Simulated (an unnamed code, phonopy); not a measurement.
# Grüneisen parameters and expansion of BiB (hypothetical, F-43m), part 2 of 2

Aim: how the vibrations of BiB (hypothetical) shift with volume, and the expansion that follows. The crystal structure is hypothetical: it was made by swapping elements on a known structure type.

unnamed code; DFT PBE, scalar-relativistic, plane waves, PAW.

So far. Step 14 (Single point at a scaled cell, V/V0 0.97): The run ends at a pressure of 2.39 GPa. Step 15 (Phonons, occupations fixed): No mode is imaginary beyond numerical noise at the solved wavevectors. The highest zone-centre mode (no LO–TO term) moved by +3.2 % for a volume change of -3.0 %.

## Step 16: Single point at a scaled cell, V/V0 1.05

The cell differs from the one that the last finished run ended in (a 3.866 → 3.969 Å, b 3.866 → 3.969 Å, c 3.866 → 3.969 Å).

input.yaml

```yaml
crystal:
  lattice:
    - [0.0, 2.8066354342, 2.8066354342]
    - [2.8066354342, 0.0, 2.8066354342]
    - [2.8066354342, 2.8066354342, 0.0]
  atoms:
    - { symbol: B, position: [0.0, 0.0, 0.0] }
    - { symbol: Bi, position: [0.25, 0.25, 0.25] }
kpoints:
  mp_grid: { grid: [12, 12, 12] }
hamiltonian:
  xc: pbe
scf:
  occupations: { method: gaussian, width: 0.01 }
output:
  forces: true
  stress: true
  eigenvalues: true
  write_density: true
  write_potential: true
  elf: true
  volumetric_format: npy
```

Command:

```console
> dft run input.yaml --threads 4 --pin off --max-ram 8192MiB --backend cpu --events-out ev --progress --plain --runs-dir out
```

It took 1.4 s on 4 threads of Arm Neoverse V2, shared host; peak memory 0.36 GiB; 5.1 s of CPU time.

The run ends at a pressure of -3.16 GPa.

## Step 17: Phonons, occupations Gaussian, smearing width 0.01 eV (run 3)

input.yaml, the sections that differ from step 16:

```yaml
output:
  eigenvalues: true
phonons:
  method: dfpt
  qmesh: [4, 4, 4]
  temperatures: { t_max: 1000, t_step: 50 }
  qpath:
    path:
      - [[0.0, 0.0, 0.0], [-0.5, -0.5, 0.0], [-0.375, -0.375, 0.25]]
      - [[-0.375, 0.0, 0.375], [0.0, 0.0, 0.0], [0.0, 0.0, 0.5], [-0.5, -0.25, 0.25], [-0.5, -0.5, 0.0]]
    npoints: 10
# crystal, kpoints, hamiltonian, scf: as in step 16
```

Wall time 3.3 min (4 threads); peak memory 2.5 GiB; 13 min of CPU time.

No LO-TO term. The phonon branches at the labelled points (cm⁻¹):

```csv
point,branch 1,branch 2,branch 3,branch 4,branch 5,branch 6
Γ,0,0,0,429,429,429
halfway,66,66,102,456,456,506
X,84,84,144,438,438,517
halfway,85,91,140,437,441,510
U,84,103,128,433,444,495
jump to K,84,103,128,433,444,495
halfway,57,78,103,471,472,489
Γ,0,0,0,429,429,429
halfway,49,49,100,475,475,495
L,62,62,140,468,468,497
halfway,78,92,127,444,456,484
W,96,110,119,437,446,483
halfway,90,93,136,438,440,503
X,84,84,144,438,438,517
```

No mode is imaginary beyond numerical noise at the solved wavevectors. The highest zone-centre mode (no LO–TO term) moved by -16.6 % for a volume change of +5.0 %.

## Step 18: How the modes move with volume

This step: DFT PBE, scalar-relativistic, plane waves, PAW (phonopy 4.10.0).

This step gave:

| Item | Value |
| --- | --- |
| share of modes with a negative Grüneisen parameter | 0.005 |

Mean Grüneisen, by row:

```csv
T (K),heat-capacity-weighted mean,root mean square
50,0.601,0.717
100,0.7,0.817
200,0.875,0.988
300,0.949,1.052
500,0.993,1.089
800,1.009,1.101
```

The mean mode Grueneisen parameter by wavenumber:

```csv
wavenumber (cm⁻¹),mean mode Grueneisen parameter
9,0.497
27,0.638
46,0.467
64,0.322
82,0.402
100,0.76
118,1.11
137,1.18
155,1.17
173,-
191,-
209,-
228,-
246,-
264,-
282,-
300,-
319,-
337,-
355,-
373,-
392,-
410,-
428,-
446,-
464,1.5
483,1.4
501,1.24
519,1.33
537,1.22
```

Volume series, by row:

```csv
V/V0,V (Å³/atom),pressure (GPa),E - E0 (meV/atom),gap (eV),zero-point energy (meV/atom),lowest on the path (cm⁻¹),highest at Gamma without the LO-TO term (cm⁻¹)
0.97,20.42,2.389,4.578,0.382,57.41,0,531.1
0.985,20.74,1.144,1.113,0.267,56.33,0,523
1,21.06,0,0,0.154,55.28,0,514.9
1.015,21.37,-1.052,1.059,0.042,54.26,0,506.6
1.03,21.69,-1.988,4.055,0,53.16,0,439.8
1.05,22.11,-3.159,10.85,0,51.86,0,429.2
```

The optical frequency at Gamma without the LO-TO term, mode 4 by V/V0:

```csv
V/V0,"optical frequency at Gamma without the LO-TO term, mode 4 (cm⁻¹)"
0.9700,531
0.9850,523
1.0000,515
1.0150,507
1.0300,440
1.0500,429
```

Grüneisen at points, by row:

```csv
point,branch,frequency (cm⁻¹),mode Grüneisen parameter
Γ,4,514.9,1.06
Γ,6,521.4,1.22
X,1,84.4,0.06
X,3,152.7,1.15
X,4,473,1.51
X,6,546.1,1.13
U,1,85.1,0.14
U,2,107.6,0.8
U,3,135.8,1.19
U,4,468,1.52
U,5,478.5,1.46
U,6,530.1,1.35
K,1,85.1,0.14
K,2,107.6,0.8
K,3,135.8,1.19
K,4,468,1.52
K,5,478.5,1.46
K,6,530.1,1.35
L,1,61.7,-0.16
L,3,149.3,1.21
L,4,498.4,1.25
L,6,528.4,1.24
W,1,98.4,0.58
W,2,113.5,0.69
W,3,126.4,1.25
W,4,472.5,1.57
W,5,475.3,1.33
W,6,520.7,1.5
```

## Step 19: Free-energy fit

This step gave:

| Item | Value |
| --- | --- |
| volume expansion coefficient at 300 K | 22.68 1e-6/K |
| isothermal bulk modulus at 300 K | 68.85 GPa |
| C_P at 300 K | 20.39 J/mol-atom/K |
| Grüneisen parameter at 300 K | 0.989 |

The energy (each curve on its own zero) by volume; values in meV/atom:

```csv
volume (Å³/atom),static,F at 0 K,F at 300 K,F at 1300 K
20.424,4.58,7.27,8.55,18.1
20.740,1.11,2.73,3.53,9.38
21.056,0,0.57,0.87,3.05
21.372,1.06,0.6,0.4,-1.12
21.687,4.06,2.5,1.75,-3.77
22.108,10.8,7.99,6.55,-3.96
```

Phonopy-qha, vinet fit of F(V) at each temperature; no electronic free energy. Qha vinet, by row:

```csv
T (K),fitted volume (Å³/atom),alpha_V (1e-6/K),B_T (GPa),C_P (J/mol-atom/K),Grueneisen
100,21.22,9.01,70.31,11.21,0.7256
150,21.24,13.06,70.05,14.15,0.8296
200,21.25,17.07,69.7,16.82,0.9083
250,21.27,20.28,69.29,18.89,0.9581
300,21.29,22.68,68.85,20.39,0.9893
350,21.32,24.47,68.4,21.47,1.01
400,21.35,25.84,67.94,22.27,1.025
450,21.37,26.91,67.48,22.87,1.035
500,21.4,27.77,67.03,23.33,1.043
550,21.43,28.48,66.59,23.7,1.05
600,21.46,29.08,66.15,24,1.055
650,21.5,29.59,65.73,24.25,1.06
700,21.53,30.04,65.32,24.46,1.064
750,21.56,30.44,64.92,24.64,1.067
800,21.59,30.79,64.53,24.8,1.07
850,21.63,31.11,64.16,24.94,1.072
900,21.66,31.4,63.8,25.06,1.075
950,21.7,31.66,63.46,25.17,1.077
1000,21.73,31.89,63.14,25.28,1.078
1050,21.77,32.11,62.82,25.38,1.08
1100,21.8,32.3,62.53,25.47,1.081
1150,21.84,32.47,62.25,25.56,1.082
1200,21.87,32.61,61.99,25.64,1.082
```

Volume expansion coefficient, phonopy-qha, Vinet against temperature:

```csv
temperature (K),"volume expansion coefficient, phonopy-qha, Vinet (1e-6/K)"
75,7.11
125,11.0
150,13.1
200,17.1
225,18.8
275,21.6
300,22.7
350,24.5
375,25.2
425,26.4
475,27.4
500,27.8
550,28.5
575,28.8
625,29.3
650,29.6
700,30.0
725,30.2
775,30.6
800,30.8
850,31.1
900,31.4
925,31.5
975,31.8
1000,31.9
1050,32.1
1075,32.2
1125,32.4
1150,32.5
1200,32.6
```

The fit gives a volume expansion of 22.7 × 10⁻⁶/K at 300 K.

## Step 20: Outcome

- volume expansion coefficient at 300 K: 22.68 1e-6/K
- isothermal bulk modulus at 300 K: 68.85 GPa
- C_P at 300 K: 20.39 J/mol-atom/K
- Grüneisen parameter at 300 K: 0.989
- mean mode Grüneisen parameter at 300 K: 0.949

Near room temperature BiB (hypothetical) expands by 22.7 × 10⁻⁶/K in volume by PBE, with C_P = 20.4 J/(mol K) per mole of atoms and B_T = 68.8 GPa. The table stops at 1200 K because beyond it the fitted volume comes within 1 % of the largest computed cell, where the fit loses its support. C_P at room temperature is 82 % of the classical 3R an atom, so the stiffest modes are still partly frozen out. The heat-capacity-weighted Grüneisen parameter goes from 0.601 at 50 K to 1.01 at 800 K. Weighting γ by the density of states and each mode's heat capacity at 300 K, modes below 180 cm⁻¹ give about 44 % of the sum of γC that drives the expansion, those up to 360 cm⁻¹ 0 % and the rest 56 %. Among the labelled points γ is largest for branch 4 at W (472 cm⁻¹, 1.6) and most negative for branch 1 at L (61.7 cm⁻¹, -0.16). The interpolation has no quadrupole term, so branches near the zone centre are less sure, since this crystal has sites that are not centres of inversion. The gap is near zero in part of this series and the runs use smearing, so partly filled states at the band edge can make or hide a soft mode on these k-meshes; denser meshes were not tried.

[Logs are printed without paths, hosts, clocks, repeated set-up lines and the standing remarks that a program may print on its own settings, such as how far it seeks lower states.]

[Hosts, paths, dates, database ids (printed as entryN), source tags and the programs' standing remarks are cut or masked in the printed files.]

[A step with changed settings may run another functional than the one named; its input shows which.]

[Of the runs on displaced cells, only some may be shown.]
